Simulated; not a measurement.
## The 1T-PtSSe bilayer (AA) between two gates

Aim: screening and gap of the neutral 1T-PtSSe bilayer (AA) between oppositely charged gates.

Main program and level: unnamed code; plane-wave DFT, PBE-D3(BJ), built-in PAW.

This is a report of a sequence of runs, with most program output left out.

### Step 1. Starting point

The cell holds 6 atoms: 2 Se, 2 Pt and 2 S. Cell: a = 3.660 Å, b = 3.660 Å, c = 45.595 Å, α = 90.0°, β = 90.0°, γ = 120.0°. Regions: layer 1: 1T-PtSSe, 3 atoms (1 Se, 1 Pt and 1 S); layer 2: 1T-PtSSe, 3 atoms (1 Se, 1 Pt and 1 S). Vacuum lies along c.

Structure file:

```cif
data_structure
_symmetry_space_group_name_H-M 'P 1'
_symmetry_Int_Tables_number 1
_cell_length_a 3.6600
_cell_length_b 3.6600
_cell_length_c 45.5948
_cell_angle_alpha 90.000
_cell_angle_beta 90.000
_cell_angle_gamma 120.000
_cell_volume 528.94
loop_
_atom_site_label
_atom_site_type_symbol
_atom_site_fract_x
_atom_site_fract_y
_atom_site_fract_z
_atom_site_occupancy
Se1 Se 0.66667 0.33333 0.42000 1
Pt2 Pt 0.00000 0.00000 0.44694 1
S3 S 0.33333 0.66667 0.46655 1
Se4 Se 0.66667 0.33333 0.53345 1
Pt5 Pt 0.00000 0.00000 0.56038 1
S6 S 0.33333 0.66667 0.58000 1
```

### Step 2. Relaxation

The starting cell is a guess, so the in-plane lattice and the atoms are relaxed first, with the slab cut off from its images along the normal.

File input.yaml:

```yaml
crystal:
  lattice:
    - [3.66, 0.0, 0.0]
    - [-1.83, 3.1696529779, 0.0]
    - [0.0, 0.0, 45.5948152947]
  atoms:
    - { symbol: Se, position: [0.6666666667, 0.3333333333, 0.4200038947] }
    - { symbol: Pt, position: [0.0, 0.0, 0.4469363529] }
    - { symbol: S, position: [0.3333333333, 0.6666666667, 0.4665532147] }
    - { symbol: Se, position: [0.6666666667, 0.3333333333, 0.5334467853] }
    - { symbol: Pt, position: [0.0, 0.0, 0.5603792435] }
    - { symbol: S, position: [0.3333333333, 0.6666666667, 0.5799961053] }
  periodic: [true, true, false]
kpoints:
  mp_grid: { grid: [12, 12, 1] }
hamiltonian:
  xc: pbe
  dispersion: d3bj
scf:
  occupations: { method: fermi_dirac, width: 0.05 }
  convergence: { dr2_threshold: 1.0e-09 }
relax:
  f_tol: 0.004
  max_steps: 90
  cell: {}
output:
  write_potential: true
  write_density: true
  volumetric_format: npy
```

The run is started by

```
> dft run input.yaml --threads 4 --pin off --max-ram 8192MiB --backend cpu --events-out ev --progress --plain --runs-dir out
```

It took 2 min on 4 threads of Arm Neoverse V1, shared host; peak memory 1.1 GiB; 7.8 min of CPU time.

Step by step:

```
step  energy less that of the first step (eV)  largest force component (eV/Å)  volume (Å³)
   1                                   0.0000                          3.5743       528.94
   2                                  -1.1849                          0.6950       533.54
   3                                  -1.2667                          0.2100       521.19
   4                                  -1.2704                          0.0821       524.18
   5                                  -1.2707                          0.0032       524.98
   6                                  -1.2707                          0.0022       525.08
  7*                                  -1.2706                          0.0022       525.08
```

Relaxation steps marked * repeat the geometry before them on a plane-wave basis chosen anew for their cell, so energy and pressure can jump there.

Forces are held to the 6 operations that the run works with; a distortion that breaks them can't arise in this run.

```
cell as run  before  after  change
      a (Å)   3.660  3.647  -0.4 %
      b (Å)   3.660  3.647  -0.4 %
```

The atoms that moved most (Å, along periodic axes as changes of fractional coordinates times the final cell, across vacuum about the mean position):

```
atom     dx     dy      dz  length
  S3  0.000  0.000   0.398   0.398
 Se4  0.000  0.000  -0.326   0.326
 Pt5  0.000  0.000  -0.239   0.239
 Pt2  0.000  0.000   0.104   0.104
  S6  0.000  0.000   0.082   0.082
 Se1  0.000  0.000  -0.020   0.020
```

Final coordinates:

```xyz
6
Lattice="3.6466 0.0000 0.0000 -1.8233 3.1581 0.0000 0.0000 0.0000 45.5948" Properties=species:S:1:pos:R:3
Se    1.8233    1.0527   19.1304
Pt    0.0000    0.0000   20.4817
S     0.0000    2.1054   21.6708
Se    1.8233    1.0527   23.9968
Pt    0.0000    0.0000   25.3111
S     0.0000    2.1054   26.5272
```

Numbers from this step:

| Quantity | Value |
| --- | --- |
| energy at zero smearing | -37792.6202 eV |

The lattice constant a goes from 3.660 to 3.647 Å.

### Step 3. Gated layer, displacement field 0, start network

The slab is cut off from its images along the normal. Two sheets of opposite charge stand for the gates, so the stack stays neutral in a displacement field; barriers ahead of the sheets keep electrons from leaking to them. The uncharged case sets the zero.

The cell differs from the one that the last finished run ended in (c 45.595 → 44.697 Å).

File input.yaml:

```yaml
crystal:
  lattice:
    - [3.6466109197, 0.0, 0.0]
    - [-1.8233054599, 3.1580576942, 0.0]
    - [0.0, 0.0, 44.6967649719]
  atoms:
    - { symbol: Se, position: [0.6666666667, 0.3333333333, 0.4172561484] }
    - { symbol: Pt, position: [0.0, 0.0, 0.4474876671] }
    - { symbol: S, position: [0.3333333333, 0.6666666667, 0.474093038] }
    - { symbol: Se, position: [0.6666666667, 0.3333333333, 0.5261320339] }
    - { symbol: Pt, position: [0.0, 0.0, 0.5555364501] }
    - { symbol: S, position: [0.3333333333, 0.6666666667, 0.5827438516] }
  periodic: [true, true, false]
  symmetry: { detect: true }
kpoints:
  mp_grid: { grid: [24, 24, 1] }
  band_path:
    path: [[0, 0, 0], [0.5, 0, 0], [0.33333333, 0.33333333, 0], [0, 0, 0]]
    npoints: 16
hamiltonian:
  xc: pbe
  dispersion: d3bj
scf:
  occupations: { method: fermi_dirac, width: 0.02585 }
  convergence: { dr2_threshold: 1.0e-10 }
output:
  forces: true
  eigenvalues: true
  dos: { projected: true, e_range: [-3, 3], de: 0.01 }
  write_potential: true
  write_density: true
  volumetric_format: npy
  elf: true
external_charges:
  - { charge: 0, barrier: 10, axis: 3, height: 29.547, sigma: 0.25 }
  - { charge: 0, barrier: 10, axis: 3, height: 15.15, sigma: 0.25 }
```

The job ended after 1.9 min (4 threads; peak memory 1.7 GiB; 7.4 min of CPU time).

This step gave:

```yaml
gap_along_the_path: 0.3450 eV
smallest_direct_gap_along_the_path: 0.9049 eV
gap_the_smaller_of_path_and_mesh: 0.3450 eV
potential_beyond_the_upper_barrier_and_gate_less_the_barrier_from_the_fermi_level: 5.482 eV
```

Running mean over a fixed 2.5 Å (it still follows the layers) of the planar mean; beyond a gate it holds the 10 eV model barrier. The electron's electrostatic potential energy less the Fermi level by z:

```
z (Å)  electron's electrostatic potential energy less the Fermi level (eV)
    4                                                                 14.4
    5                                                                 14.4
    6                                                                 14.4
    7                                                                 14.4
    8                                                                 14.4
    9                                                                 14.4
   10                                                                 14.4
   11                                                                 14.4
   12                                                                 14.4
   13                                                                 14.4
   14                                                                 13.7
   15                                                                 9.95
   16                                                                 5.93
   17                                                                 2.74
   18                                                               -0.966
   19                                                                -7.18
   20                                                                -9.85
   21                                                                -7.33
   22                                                                -2.51
   23                                                                -2.35
   24                                                                -7.79
   25                                                                -9.52
   26                                                                -5.54
   27                                                                0.964
   28                                                                 4.94
   29                                                                 8.30
   30                                                                 12.3
   31                                                                 15.4
   32                                                                 15.5
   33                                                                 15.5
   34                                                                 15.5
   35                                                                 15.5
   36                                                                 15.5
   37                                                                 15.5
   38                                                                 15.5
   39                                                                 15.5
   40                                                                 15.5
   41                                                                 15.5
```

The density of states has structure finer than the step of the table below, so its rows give means over 0.2 eV, whole bins alone (the curve runs from -3 to 2.16 eV). Peaks (eV: height): -2.92: 10.0, -2.50: 8.15, -1.90: 13.2, -1.54: 8.76, -1.06: 10.6, 1.35: 11.9, 1.69: 12.6.

The density of states by energy, zero at the Fermi level of the run, which the smearing sets inside the gap; means over each step:

```
energy (eV)  density of states (states/eV a cell)
       -2.8                                  4.47
       -2.6                                  4.85
       -2.4                                  4.70
       -2.2                                  4.51
       -2.0                                  6.20
       -1.8                                  6.94
       -1.6                                  5.79
       -1.4                                  3.24
       -1.2                                  3.11
       -1.0                                  4.35
       -0.8                                  1.75
       -0.6                                 0.748
       -0.4                                 0.582
       -0.2                                 0.674
        0.0                                     0
        0.2                                 0.906
        0.4                                  4.26
        0.6                                  1.97
        0.8                                  4.45
        1.0                                  4.49
        1.2                                  3.98
        1.4                                  5.54
        1.6                                  5.41
        1.8                                  5.70
        2.0                                  2.36
```

Projected DOS per atom over height of the atomic layer and energy from the Fermi level. Layers: Se Pt S Se Pt S from below.

Ten even steps from '0' (0.00 states/eV) to '9' (2.11 states/eV), each cell a mean:
```
000222
222766
112544
323644
543111
554122
222001
443012
000000
000000
000100
000000
100102
100538
101324
314334
546334
645455
333343
453232
353242
343393
```
Columns: height of the atomic layer (Å) from 18.6 to 26.0 (not evenly spaced); rows upwards: energy from the Fermi level (eV) from -2.98 to 2.12.

The electronic bands at the labelled points (eV, zero at the Fermi level of the run, which the smearing sets inside the gap):

```
  point  band 37  band 38  band 39  band 40  band 41  band 42  band 43  band 44
      Γ    -1.57    -1.08    -1.08    -0.44     1.60     1.60     2.25     2.25
halfway    -1.81    -1.37    -1.29    -0.79     0.26     1.13     1.31     1.91
      M    -3.00    -2.78    -2.59    -1.79     1.09     1.26     1.75     2.12
halfway    -2.71    -2.45    -1.85    -1.58     0.72     0.82     1.41     1.87
      K    -2.38    -2.23    -1.90    -1.56     0.16     0.70     1.40     1.74
halfway    -1.77    -1.64    -1.26    -0.78     0.49     0.71     1.13     1.71
      Γ    -1.57    -1.08    -1.08    -0.44     1.60     1.60     2.25     2.25
```

ELF in the ca plane at fractional y = 0.000, with atoms of Pt within 0.2 Å of it. It is the smooth field of the valence electrons, not physical close to the nuclei.

Values, 6 rows by 16 columns, each cell a mean:
```
0.00 0.00 0.00 0.00 0.01 0.09 0.34 0.63 0.37 0.07 0.10 0.40 0.62 0.31 0.06 0.00
0.00 0.00 0.00 0.01 0.10 0.36 0.40 0.33 0.36 0.17 0.27 0.38 0.33 0.38 0.26 0.05
0.00 0.00 0.00 0.03 0.30 0.65 0.55 0.21 0.54 0.34 0.47 0.50 0.23 0.60 0.58 0.17
0.00 0.00 0.00 0.02 0.25 0.60 0.53 0.23 0.51 0.30 0.43 0.48 0.24 0.56 0.51 0.13
0.00 0.00 0.00 0.00 0.06 0.24 0.34 0.42 0.31 0.12 0.20 0.34 0.42 0.30 0.15 0.02
0.00 0.00 0.00 0.00 0.01 0.07 0.38 0.66 0.43 0.07 0.10 0.45 0.66 0.35 0.05 0.00
```
Columns run along c (16.0 Å, from fractional 0.28 to 0.64 of the cell), rows up along a (3.6 Å). Atoms in or near the plane, at fractional coordinates: Pt at (0.45, 0.00), Pt at (0.56, 0.00).

Valence density in the ca plane at fractional y = 0.000, with atoms of Pt within 0.2 Å of it. It is the smooth field of the valence electrons, not physical close to the nuclei.

Ten steps, logarithmic in the rise over the least value, from '0' (0 e/Å³) to '9' (11 e/Å³), each cell a mean:
```
00000000000000001368997421000125899852100000
00000000000000011246775321000123677642100000
00000000000000012234443221111223344332110000
00000000000000122322222222111223222222210000
00000000000000123322222322112233222233210000
00000000000000123322222322112233222222210000
00000000000000112233333221111223333332210000
00000000000000011235664321001123466532100000
00000000000000001357986421000124788742100000
00000000000000001369998421000125899862100000
```
Columns run along c (16.0 Å, from fractional 0.28 to 0.64 of the cell), rows up along a (3.6 Å). Atoms in or near the plane, at fractional coordinates: Pt at (0.45, 0.00), Pt at (0.56, 0.00).

Electrostatic potential energy in the ca plane at fractional y = 0.000, with atoms of Pt within 0.2 Å of it. With pseudopotentials it is smooth inside the atoms' cores, unlike the true potential.

Values in eV, 6 rows by 16 columns, each cell a mean:
```
  9   9   9   9   1  -1  -1  -5 -53 -47  -3  -1  -8 -61 -37  -2
  9   9   9   9   1  -1  -2  -5 -15 -13  -3  -2  -5 -17 -10  -2
  9   9   9   9   1  -1  -3  -9  -5  -5  -6  -4  -9  -5  -5  -4
  9   9   9   9   1  -1  -2  -8  -6  -6  -5  -3  -8  -6  -6  -4
  9   9   9   9   1  -1  -1  -4 -26 -23  -3  -2  -5 -31 -17  -2
  9   9   9   9   1  -1  -1  -5 -59 -53  -4  -1  -9 -67 -43  -2
```
Columns run along c (16.0 Å, from fractional 0.25 to 0.61 of the cell; values clipped at the 3rd and 97th percentile), rows up along a (3.6 Å). Atoms in or near the plane, at fractional coordinates: Pt at (0.45, 0.00), Pt at (0.56, 0.00).

The gap, the smaller of path and mesh, is 0.345 eV.

### Step 4. Gated layer, displacement field 0.905 V/nm

Changes to input.yaml since step 3:

```diff
@@ -28,3 +28,2 @@
   eigenvalues: true
-  dos: { projected: true, e_range: [-3, 3], de: 0.01 }
   write_potential: true
@@ -32,5 +31,6 @@
   volumetric_format: npy
-  elf: true
 external_charges:
   - { charge: 0, barrier: 10, axis: 3, height: 29.547, sigma: 0.25 }
+  - { charge: -0.005758, axis: 3, height: 31.047, sigma: 0.5 }
   - { charge: 0, barrier: 10, axis: 3, height: 15.15, sigma: 0.25 }
+  - { charge: 0.005758, axis: 3, height: 13.65, sigma: 0.5 }
```

It took 1.8 min on 4 threads; peak memory 1.5 GiB; 6.9 min of CPU time.

Numbers from this step:

```
gap along the path                                                                  : 0.3340 eV
smallest direct gap along the path                                                  : 0.8972 eV
gap, the smaller of path and mesh                                                   : 0.3340 eV
potential beyond the upper barrier and gate, less the barrier, from the Fermi level : 5.862 eV
```

The electronic bands at the labelled points (eV, zero at the Fermi level of the run, which the smearing sets inside the gap):

```
  point  band 37  band 38  band 39  band 40  band 41  band 42  band 43  band 44
      Γ    -1.57    -1.06    -1.06    -0.44     1.60     1.60     2.27     2.27
halfway    -1.81    -1.36    -1.28    -0.78     0.26     1.12     1.32     1.92
      M    -2.99    -2.76    -2.57    -1.78     1.08     1.25     1.76     2.13
halfway    -2.71    -2.45    -1.83    -1.57     0.72     0.82     1.43     1.88
      K    -2.38    -2.23    -1.89    -1.54     0.16     0.70     1.41     1.74
halfway    -1.77    -1.63    -1.24    -0.77     0.49     0.71     1.15     1.71
      Γ    -1.57    -1.06    -1.06    -0.44     1.60     1.60     2.27     2.27
```

The gap, the smaller of path and mesh, is 0.334 eV.

### Step 5. Gated layer, displacement field 1.81 V/nm

Changes to input.yaml since step 4:

```diff
@@ -33,4 +33,4 @@
   - { charge: 0, barrier: 10, axis: 3, height: 29.547, sigma: 0.25 }
-  - { charge: -0.005758, axis: 3, height: 31.047, sigma: 0.5 }
+  - { charge: -0.011516, axis: 3, height: 31.047, sigma: 0.5 }
   - { charge: 0, barrier: 10, axis: 3, height: 15.15, sigma: 0.25 }
-  - { charge: 0.005758, axis: 3, height: 13.65, sigma: 0.5 }
+  - { charge: 0.011516, axis: 3, height: 13.65, sigma: 0.5 }
```

It took 1.8 min on 4 threads; peak memory 1.5 GiB.

The gap, the smaller of path and mesh, is 0.323 eV.

### Step 6. Gated layer, displacement field 2.71 V/nm

Changes to input.yaml since step 5:

```diff
@@ -33,4 +33,4 @@
   - { charge: 0, barrier: 10, axis: 3, height: 29.547, sigma: 0.25 }
-  - { charge: -0.011516, axis: 3, height: 31.047, sigma: 0.5 }
+  - { charge: -0.017274, axis: 3, height: 31.047, sigma: 0.5 }
   - { charge: 0, barrier: 10, axis: 3, height: 15.15, sigma: 0.25 }
-  - { charge: 0.011516, axis: 3, height: 13.65, sigma: 0.5 }
+  - { charge: 0.017274, axis: 3, height: 13.65, sigma: 0.5 }
```

Elapsed: 1.9 min, on 4 threads; peak memory 1.5 GiB.

The gap, the smaller of path and mesh, is 0.312 eV.

### Step 7. Gated layer, displacement field 3.62 V/nm

Changes to input.yaml since step 6:

```diff
@@ -28,2 +28,3 @@
   eigenvalues: true
+  dos: { projected: true, e_range: [-3, 3], de: 0.01 }
   write_potential: true
@@ -31,6 +32,7 @@
   volumetric_format: npy
+  elf: true
 external_charges:
   - { charge: 0, barrier: 10, axis: 3, height: 29.547, sigma: 0.25 }
-  - { charge: -0.017274, axis: 3, height: 31.047, sigma: 0.5 }
+  - { charge: -0.023032, axis: 3, height: 31.047, sigma: 0.5 }
   - { charge: 0, barrier: 10, axis: 3, height: 15.15, sigma: 0.25 }
-  - { charge: 0.017274, axis: 3, height: 13.65, sigma: 0.5 }
+  - { charge: 0.023032, axis: 3, height: 13.65, sigma: 0.5 }
```

Run time: 1.8 min. Hardware: 4 threads; peak memory 1.7 GiB.

The gap, the smaller of path and mesh, is 0.301 eV.

[end of part 1 of 2]

[Logs are printed without paths, hosts, clocks, repeated set-up lines and the standing remarks that a program may print on its own settings, such as how far it seeks lower states.]

[Hosts, paths, dates, database ids (printed as entryN), source tags and the programs' standing remarks are cut or masked in the printed files.]

[Maps of the electrostatic potential energy from the program leave out the sawtooth potential of an applied field or a dipole correction, so their vacuum need not be flat; planar profiles and work functions include it.]

[The density of states shown here was stored with 400 of the rows of the run's finer table, so its peaks can read low, often by over a quarter, or be missed, and its means over a window can be off by a tenth or more.]
